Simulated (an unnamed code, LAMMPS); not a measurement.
# Mg2+ TFSI- in ethylene carbonate at 400 K (121 atoms): cheaper and dearer calculations compared, part 2 of 3

Aim: see how far forces, energy, pressure and gap of Mg2+ TFSI- in ethylene carbonate at 400 K (121 atoms) move when the settings change, and what each change costs. A setting counts as converged where the r.m.s. difference of forces stays under 1 % of the r.m.s. force.

unnamed code; Kohn-Sham DFT, PBE+D4, PAW (set soft_2), plane waves.

The cell: 2 N, 4 S, 35 O, 31 C, 12 F, 36 H and 1 Mg. The network of contacts between molecules at the start is that of the classical potential that made the cell. The density was typed from a rule of thumb and may lie off the real one at this temperature. Only the Γ point is sampled in the main run, in a cell whose shortest periodic width is 11 Å.

So far. Step 4 (K-mesh 2×2×2): Forces differ from the reference by 0.87 meV/Å r.m.s., 0.073 % of their size, well within a tolerance of 1 %; the gap by -0.010 eV. It took 2 min and 11 cycles; the reference's time can't be set against it, since the two runs asked for unlike analyses.

**5. Support functions medium**

The cell is solved in localised support functions. Besides, the program derives a nominal cutoff of 631 eV for this run, against the reference's 420.

This step: Kohn-Sham DFT, PBE+D4, PAW (set soft_2), localised support functions (medium) (unnamed code).

input.yaml

```yaml
crystal:
  lattice:
    - [11.32832, 0.0, 0.0]
    - [0.0, 11.32832, 0.0]
    - [0.0, 0.0, 11.32832]
  atoms:
    [... the 121 atom lines of step 3 ...]
kpoints:
  mp_grid: { grid: [1, 1, 1] }
hamiltonian:
  xc: pbe
  dispersion: d4
scf:
  occupations: { method: gaussian, width: 0.05 }
  eigensolver: { kind: { support_functions: { accuracy: medium } } }
  max_iter: 150
output:
  forces: true
  stress: true
  populations: true
  dos:
    method: { smearing: { sigma: 0.1 } }
    de: 0.1
    projected: { site_lists: { C: [C], F: [F], H: [H], Mg: [Mg], "N": ["N"] } }
  eigenvalues: true
```

Launch:

```
> dft run input.yaml --threads 4 --pin off --max-ram 8192MiB --backend cpu --events-out ev --progress --plain --runs-dir out
```

Numbers of over 12 decimals in the logs are rounded to 6 here.

Log:

```text
Warning: scf.eigensolver.kind.support_functions: disabling space-group detection — the functions' gradient is summed over unrotated k-points, so no spatial operation reduces the k-mesh or symmetrises the density; time reversal is kept, so that k and −k are solved as one point where they differ and the mesh holds both, and exact exchange and, on two spinor components, a DFT+U term hold to it where the run has them: [...]
Warning: basis.ecutwfc = 631 eV, auto-derived: no grid that the accuracy of the support functions lays serves the files at the lower one that their records recommend; a deck with other species or settings can derive another value
settings of this run that can trade accuracy for cost: scf.eigensolver.kind.support_functions [...]
[...]
Crystal: 121 atoms, lattice volume = 1453.773 Å³
Basis set: ecut = 631 eV, 52299 PW (Γ), exchange–correlation on 192×192×192 points (8 copies of the dense FFT grid, shifted against one another)
Bands: 299, of which v1, the nominal top of the filled ones, is band 249 counted from 1 (248 counted from 0)
Symmetry: 1 space group operations
k-points: 1
[...]
SCF iter   1: F=—  HF=-44237.475467 eV  |F-HF|=—  |Δ(HF+E_count)|=         —  Δρ=1.56e-1  dr2=6.15e2  ethr=1.00e-1
[...]
SCF iter  15: F=—  HF=-44184.909712 eV  |F-HF|=—  |Δ(HF+E_count)|=   1.36e-3  Δρ=1.13e-5  dr2=3.34e-6  ethr=2.30e-9  κ⁻¹=9.2e-5(r=7)
SCF iter  16: F=-44184.910734 eV  HF=-44184.910735 eV  |F-HF|=6.75e-7  |Δ(HF+E_count)|=   1.02e-3  Δρ=6.62e-6  dr2=1.20e-6  ethr=6.70e-10
SCF 1 converged in 16 iterations: F = -44184.930857 eV  dr2 = 1.20e-6
[...]
output.dos: on the support functions the solved levels are converged up to 4.968 eV from the Fermi level, so that the curves end at 4.349 eV, below the run's highest bands: a larger scf.n_extra_bands or scf.max_iter (beside forces or a stress its default or more) can extend them
SCF converged after 16 iterations
Stability not checked: this state was not tested for a lower state beside it, because the mixer in use, unlike msr1, does not test its closes by its own steps (another_mixer; see scf.mixing.algorithm and scf.lower_state_search)
Free energy (F): -44184.930857 eV
[...]
Internal energy: -44184.930857 eV  (E = F + TS)
E sigma→0 (E₀):  -44184.930857 eV
Fermi energy:    2.012232 eV
[...]
Σ components = -44184.930857   (vs F -44184.930857, Δ=0.00e0)
--- Forces (eV/Å), atoms counted from 1 ---
  atom   1  N      0.63705562    -0.77052055    -0.44193075
  atom   2  S     -0.01043591    -1.03696536    -0.29767077
  atom   3  O     -0.79872008     0.67267355    -0.69713065
  atom   4  O      0.11490752     0.35191897    -0.18978911
[...]
atom 121  Mg    -0.74638281    -0.78239551     0.02946112
  max |Σ_I F_I| component: 3.22e-3 eV/Å
--- Stress (GPa, compression-positive) ---
        1.779288      -1.249930      -0.872212
       -1.249931       1.951818       0.158913
       -0.872212       0.158914       2.772494
  P = ⅓ Tr σ = 2.1679 GPa (21.679 kbar)
--- Band table (eV) ---
[...]
--- Löwdin populations: 121 sites ---
  site symbol       q [e]
     0      N      5.8688
     1      S      3.7959
     2      O      6.7798
[...]
120     Mg      8.3802
  spilling = 0.014083 (of n_electrons = 498.000000)
[...]
```

Run time: 3.2 min. Hardware: 4 threads of Intel Xeon Platinum 8375C at 2.90GHz (Ice Lake), shared host; peak memory 4.3 GiB; 12 min of CPU time.

The program notes that the band table was not solved further than the SCF left it and it switched symmetry off.

Keys that differ from the reference: support_functions.accuracy = "medium" and scf.max_iter = 150.

Forces differ from the reference by 5.6 meV/Å r.m.s., 0.47 % of their size, within a tolerance of 1 %; the energy by -5.5 meV/atom and the pressure by -0.029 GPa. It took 3.2 min and 16 cycles; the reference's time can't be set against it, since the two runs asked for unlike analyses.

**6. Functional BLYP+D4**

BLYP pairs Becke exchange with LYP correlation, a common choice for molecules and liquids; it tends to underbind solids. Besides, the parameters of the dispersion term change with the functional.

This step: Kohn-Sham DFT, BLYP+D4, PAW (set soft_2), plane waves (unnamed code).

input.yaml: that of step 5 with these lines changed.

```diff
@@ -10,3 +10,3 @@
 hamiltonian:
-  xc: pbe
+  xc: blyp
   dispersion: d4
@@ -14,4 +14,2 @@
   occupations: { method: gaussian, width: 0.05 }
-  eigensolver: { kind: { support_functions: { accuracy: medium } } }
-  max_iter: 150
 output:
```

Log:

```text
[...]
Crystal: 121 atoms, lattice volume = 1453.773 Å³
Basis set: ecut = 420 eV, 28425 PW (Γ), exchange–correlation on 160×160×160 points (8 copies of the dense FFT grid, shifted against one another)
Bands: 370, of which v1, the nominal top of the filled ones, is band 249 counted from 1 (248 counted from 0)
Symmetry: 1 space group operations
[...]
k-points: 1
[...]
SCF iter   1: F=—  HF=-45657.298217 eV  |F-HF|=—  |Δ(HF+E_count)|=         —  Δρ=1.68e-1  dr2=2.04e2  ethr=1.77e-3  ⟨swp⟩=23.0  Hψ=5706  notcnv=0  defer=108
[...]
SCF iter  14: F=—  HF=-44332.108891 eV  |F-HF|=—  |Δ(HF+E_count)|=   6.00e-8  Δρ=4.48e-6  dr2=2.68e-7  ethr=2.82e-10  ⟨swp⟩=3.0  Hψ=528  notcnv=0  defer=115
SCF iter  15: F=-44332.108891 eV  HF=-44332.108891 eV  |F-HF|=3.74e-9  |Δ(HF+E_count)|=   3.44e-8  Δρ=1.60e-6  dr2=4.27e-8  ethr=2.01e-11  ⟨swp⟩=20.0  Hψ=2990  notcnv=0
SCF 1 converged in 15 iterations: F = -44332.108891 eV  dr2 = 4.27e-8
[...]
SCF converged after 15 iterations
Free energy (F): -44332.108891 eV
[...]
Internal energy: -44332.108891 eV  (E = F + TS)
E sigma→0 (E₀):  -44332.108891 eV
Fermi energy:    2.200218 eV
[...]
Σ components = -44332.108891   (vs F -44332.108891, Δ=0.00e0)
--- Forces (eV/Å), atoms counted from 1 ---
  atom   1  N      0.54778594    -0.81356025    -0.48610794
  atom   2  S     -0.00097874    -1.22474985    -0.41633771
  atom   3  O     -0.66852514     0.57948184    -0.61275942
  atom   4  O      0.10667295     0.30676638    -0.40532684
[...]
atom 121  Mg    -0.73542897    -0.77970519     0.03641828
  max |Σ_I F_I| component: 5.14e-5 eV/Å
--- Stress (GPa, compression-positive) ---
        2.315659      -1.338490      -0.874515
       -1.338489       2.569591       0.287534
       -0.874515       0.287533       3.691338
  P = ⅓ Tr σ = 2.8589 GPa (28.589 kbar)
--- Band table (eV) ---
[...]
--- Löwdin populations: 121 sites ---
  site symbol       q [e]
     0      N      5.8790
     1      S      3.7711
     2      O      6.7883
[...]
120     Mg      8.3798
  spilling = 0.014168 (of n_electrons = 498.000000)
```

The job ended after 24 s (4 threads; peak memory 2 GiB; 92 s of CPU time).

Forces differ from the reference by 158 meV/Å r.m.s., 13 % of their size; the pressure by +0.66 GPa and the gap by -0.012 eV.

**7. Functional RPBE+D4**

This functional strengthens the gradient correction of exchange, which tends to weaken binding against PBE. Besides, the parameters of the dispersion term change with the functional.

This step: Kohn-Sham DFT, RPBE+D4, PAW (set soft_2), plane waves (unnamed code).

input.yaml: that of step 6 with these lines changed.

```diff
@@ -10,3 +10,3 @@
 hamiltonian:
-  xc: blyp
+  xc: rpbe
   dispersion: d4
@@ -17,3 +17,3 @@
   stress: true
-  populations: true
+  populations: intrinsic
   dos:
```

Log:

```text
[...]
Crystal: 121 atoms, lattice volume = 1453.773 Å³
Basis set: ecut = 420 eV, 28425 PW (Γ), exchange–correlation on 160×160×160 points (8 copies of the dense FFT grid, shifted against one another)
Bands: 370, of which v1, the nominal top of the filled ones, is band 249 counted from 1 (248 counted from 0)
Symmetry: 1 space group operations
[...]
k-points: 1
[...]
SCF iter   1: F=—  HF=-44349.331783 eV  |F-HF|=—  |Δ(HF+E_count)|=         —  Δρ=8.10e-3  dr2=8.21e-1  ethr=1.77e-3  ⟨swp⟩=6.0  Hψ=1620  notcnv=0  defer=100
[...]
SCF iter  10: F=—  HF=-44349.112199 eV  |F-HF|=—  |Δ(HF+E_count)|=   2.43e-7  Δρ=4.29e-6  dr2=2.47e-7  ethr=1.41e-10  ⟨swp⟩=2.0  Hψ=500  notcnv=0  defer=115
SCF iter  11: F=-44349.112199 eV  HF=-44349.112199 eV  |F-HF|=1.83e-8  |Δ(HF+E_count)|=   8.50e-8  Δρ=9.92e-7  dr2=1.70e-8  ethr=2.01e-11  ⟨swp⟩=15.0  Hψ=2365  notcnv=0
SCF 1 converged in 11 iterations: F = -44349.112199 eV  dr2 = 1.70e-8
[...]
SCF converged after 11 iterations
Free energy (F): -44349.112199 eV
[...]
Internal energy: -44349.112199 eV  (E = F + TS)
E sigma→0 (E₀):  -44349.112199 eV
Fermi energy:    2.158038 eV
[...]
Σ components = -44349.112199   (vs F -44349.112199, Δ=0.00e0)
--- Forces (eV/Å), atoms counted from 1 ---
  atom   1  N      0.49897138    -0.80695017    -0.49725745
  atom   2  S     -0.01731260    -0.94418161    -0.10565134
  atom   3  O     -0.75946511     0.63942686    -0.66285325
  atom   4  O      0.07059620     0.30436310    -0.43581508
[...]
atom 121  Mg    -0.83745504    -0.81880423     0.00491864
  max |Σ_I F_I| component: 5.99e-5 eV/Å
--- Stress (GPa, compression-positive) ---
        2.742961      -1.347916      -0.754143
       -1.347917       2.833219       0.239168
       -0.754143       0.239168       3.849892
  P = ⅓ Tr σ = 3.1420 GPa (31.420 kbar)
--- Band table (eV) ---
[...]
--- intrinsic populations: 121 sites ---
  site symbol       q [e]
     0      N      6.0725
     1      S      3.8532
     2      O      6.9301
[...]
120     Mg      8.3704
  spilling = 0.000000 (of n_electrons = 498.000000)
```

It took 16 s on 4 threads; peak memory 2 GiB; 61 s of CPU time.

Forces differ from the reference by 109 meV/Å r.m.s., 9.2 % of their size; the pressure by +0.95 GPa and the gap by +0.033 eV.

**8. Own harder PAW set (1050 eV)**

Another set of potentials is tried, to see how much of the result hangs on them. Both sets freeze the same number of core electrons. Besides, the cutoff goes from 420 to 1050 eV.

This step: Kohn-Sham DFT, PBE+D4, PAW (dft set), plane waves (unnamed code).

input.yaml: that of step 7 with these lines changed.

```diff
@@ -10,4 +10,5 @@
 hamiltonian:
-  xc: rpbe
+  xc: pbe
   dispersion: d4
+  pseudopotentials: { kind: paw, source: dft }
 scf:
@@ -17,3 +18,3 @@
   stress: true
-  populations: intrinsic
+  populations: true
   dos:
```

Log:

```text
[...]
Crystal: 121 atoms, lattice volume = 1453.773 Å³
Basis set: ecut = 1050 eV, 112211 PW (Γ), exchange–correlation on 270×270×270 points (8 copies of the dense FFT grid, shifted against one another)
Bands: 370, of which v1, the nominal top of the filled ones, is band 249 counted from 1 (248 counted from 0)
Symmetry: 1 space group operations
[...]
k-points: 1
[...]
SCF iter   1: F=—  HF=-44295.407368 eV  |F-HF|=—  |Δ(HF+E_count)|=         —  Δρ=1.76e-1  dr2=7.54e2  ethr=3.10e-3  ⟨swp⟩=6.0  Hψ=1949  notcnv=0  defer=73
[...]
SCF iter  14: F=—  HF=-44184.515673 eV  |F-HF|=—  |Δ(HF+E_count)|=   1.14e-6  Δρ=1.07e-5  dr2=8.71e-7  ethr=9.32e-10  ⟨swp⟩=2.0  Hψ=494  notcnv=0  defer=115
SCF iter  15: F=-44184.515673 eV  HF=-44184.515673 eV  |F-HF|=7.57e-10  |Δ(HF+E_count)|=   2.25e-7  Δρ=3.84e-6  dr2=9.69e-8  ethr=2.01e-11  ⟨swp⟩=25.0  Hψ=4177  notcnv=0
SCF 1 converged in 15 iterations: F = -44184.515673 eV  dr2 = 9.69e-8
[...]
SCF converged after 15 iterations
Free energy (F): -44184.515673 eV
[...]
Internal energy: -44184.515673 eV  (E = F + TS)
E sigma→0 (E₀):  -44184.515673 eV
Fermi energy:    2.008076 eV
[...]
Σ components = -44184.515673   (vs F -44184.515673, Δ=0.00e0)
--- Forces (eV/Å), atoms counted from 1 ---
  atom   1  N      0.64679473    -0.76993233    -0.43783821
  atom   2  S     -0.01476782    -1.02610973    -0.29851020
  atom   3  O     -0.79861109     0.67050245    -0.69848043
  atom   4  O      0.11501869     0.35042871    -0.18771719
[...]
atom 121  Mg    -0.75186222    -0.78706710     0.02494647
  max |Σ_I F_I| component: 2.74e-4 eV/Å
--- Stress (GPa, compression-positive) ---
        1.841831      -1.263725      -0.868225
       -1.263725       2.014320       0.170105
       -0.868225       0.170105       2.857714
  P = ⅓ Tr σ = 2.2380 GPa (22.380 kbar)
--- Band table (eV) ---
[...]
--- Löwdin populations: 121 sites ---
  site symbol       q [e]
     0      N      5.8939
     1      S      3.7740
     2      O      6.7863
[...]
120     Mg      8.3767
  spilling = 0.014073 (of n_electrons = 498.000000)
```

Run time: 89 s. Hardware: 4 threads; peak memory 7.1 GiB; 5.7 min of CPU time.

Keys that differ from the reference: hamiltonian.pseudopotentials.kind = "paw" and hamiltonian.pseudopotentials.source = "dft".

Forces differ from the reference by 15 meV/Å r.m.s., 1.2 % of their size; the pressure by +0.041 GPa. It took 89 s and 15 cycles; the reference's time can't be set against it, since the two runs asked for unlike analyses.

**9. Cutoff 500 eV**

A higher cutoff tests whether the basis of the reference is converged. It goes from 420 to 500 eV.

This step: Kohn-Sham DFT, PBE+D4, PAW (set soft_2), plane waves (unnamed code).

input.yaml, the sections that differ from step 8:

```yaml
hamiltonian:
  xc: pbe
  dispersion: d4
output:
  forces: true
  stress: true
  populations: true
  dos:
    method: { smearing: { sigma: 0.15 } }
    de: 0.1
    projected: { site_lists: { C: [C], F: [F], H: [H], Mg: [Mg], "N": ["N"] } }
  eigenvalues: true
basis:
  ecutwfc: "500 eV"
# crystal, kpoints, scf: as in step 8
```

Log:

```text
[...]
Crystal: 121 atoms, lattice volume = 1453.773 Å³
Basis set: ecut = 500 eV, 37073 PW (Γ), exchange–correlation on 180×180×180 points (8 copies of the dense FFT grid, shifted against one another)
Bands: 370, of which v1, the nominal top of the filled ones, is band 249 counted from 1 (248 counted from 0)
Symmetry: 1 space group operations
[...]
k-points: 1
[...]
SCF iter   1: F=—  HF=-44184.868401 eV  |F-HF|=—  |Δ(HF+E_count)|=         —  Δρ=6.89e-3  dr2=6.28e-1  ethr=1.77e-3  ⟨swp⟩=6.0  Hψ=1746  notcnv=0  defer=25
[...]
SCF iter  10: F=—  HF=-44184.697519 eV  |F-HF|=—  |Δ(HF+E_count)|=   2.30e-8  Δρ=3.66e-6  dr2=1.83e-7  ethr=2.01e-11  ⟨swp⟩=14.0  Hψ=2362  notcnv=0
SCF iter  11: F=-44184.697519 eV  HF=-44184.697519 eV  |F-HF|=2.11e-9  |Δ(HF+E_count)|=   3.00e-8  Δρ=9.72e-7  dr2=1.48e-8  ethr=2.01e-11  ⟨swp⟩=5.0  Hψ=1375  notcnv=0
SCF 1 converged in 11 iterations: F = -44184.697519 eV  dr2 = 1.48e-8
[...]
SCF converged after 11 iterations
Free energy (F): -44184.697519 eV
[...]
Internal energy: -44184.697519 eV  (E = F + TS)
E sigma→0 (E₀):  -44184.697519 eV
Fermi energy:    2.012631 eV
[...]
Σ components = -44184.697519   (vs F -44184.697519, Δ=0.00e0)
--- Forces (eV/Å), atoms counted from 1 ---
  atom   1  N      0.63467822    -0.77073962    -0.44359028
  atom   2  S     -0.01095446    -1.03507220    -0.29583850
  atom   3  O     -0.79666029     0.67074989    -0.69639809
  atom   4  O      0.11444114     0.35078847    -0.19418449
[...]
atom 121  Mg    -0.74671974    -0.78276088     0.02952852
  max |Σ_I F_I| component: 7.85e-5 eV/Å
--- Stress (GPa, compression-positive) ---
        1.796466      -1.252408      -0.871137
       -1.252408       1.967490       0.160737
       -0.871137       0.160738       2.791987
  P = ⅓ Tr σ = 2.1853 GPa (21.853 kbar)
--- Band table (eV) ---
[...]
--- Löwdin populations: 121 sites ---
  site symbol       q [e]
     0      N      5.8687
     1      S      3.7962
     2      O      6.7796
[...]
120     Mg      8.3803
  spilling = 0.014090 (of n_electrons = 498.000000)
```

It took 20 s on 4 threads; peak memory 2.5 GiB; 77 s of CPU time.

Forces differ from the reference by 3.9 meV/Å r.m.s., 0.33 % of their size, within a tolerance of 1 %; the energy by -3.5 meV/atom.

**10. Cost against change**

Each row is set against the plane-wave reference (Kohn-Sham DFT, PBE+D4, PAW (set soft_2), plane waves; r.m.s. force component 1.19 eV/Å). Energies are set beside the reference only for runs with its functional, potentials and electron count. The program adds a Pulay correction for the finite basis to its stress, so pressure follows the cutoff otherwise than in a code without one. Times are for 4 threads of Intel Xeon Platinum 8375C at 2.90GHz (Ice Lake), shared host. The reference's time includes ELF and grids, which some other runs skip.

```
                         run  Δ force, r.m.s. (meV/Å)  share of r.m.s. force (%)  Δ energy (meV/atom)  Δ pressure (GPa)  Δ gap (eV)  cycles     time  host memory (GiB)
                   reference                        -                          -                    -                 -           -      11     21 s                2.0
                k-mesh 2×2×2                    0.874                     0.0735               0.0016           -0.0037     -0.0103      11    2 min                6.3
    support functions medium                     5.58                      0.469                -5.46           -0.0291     -6.0e-4      16  3.2 min                4.3
          functional BLYP+D4                      158                       13.3                    -             0.662     -0.0118      15     24 s                2.0
          functional RPBE+D4                      109                       9.16                    -             0.945      0.0326      11     16 s                2.0
own harder PAW set (1050 eV)                     14.7                       1.24                    -             0.041      0.0039      15     89 s                7.1
               cutoff 500 eV                     3.88                      0.327                -3.53           -0.0116     -3.0e-4      11     20 s                2.5
```

[end of part 2 of 3]

[Logs are printed without paths, hosts, clocks, repeated set-up lines and the standing remarks that a program may print on its own settings, such as how far it seeks lower states.]

[Hosts, paths, dates, database ids (printed as entryN), source tags and the programs' standing remarks are cut or masked in the printed files.]
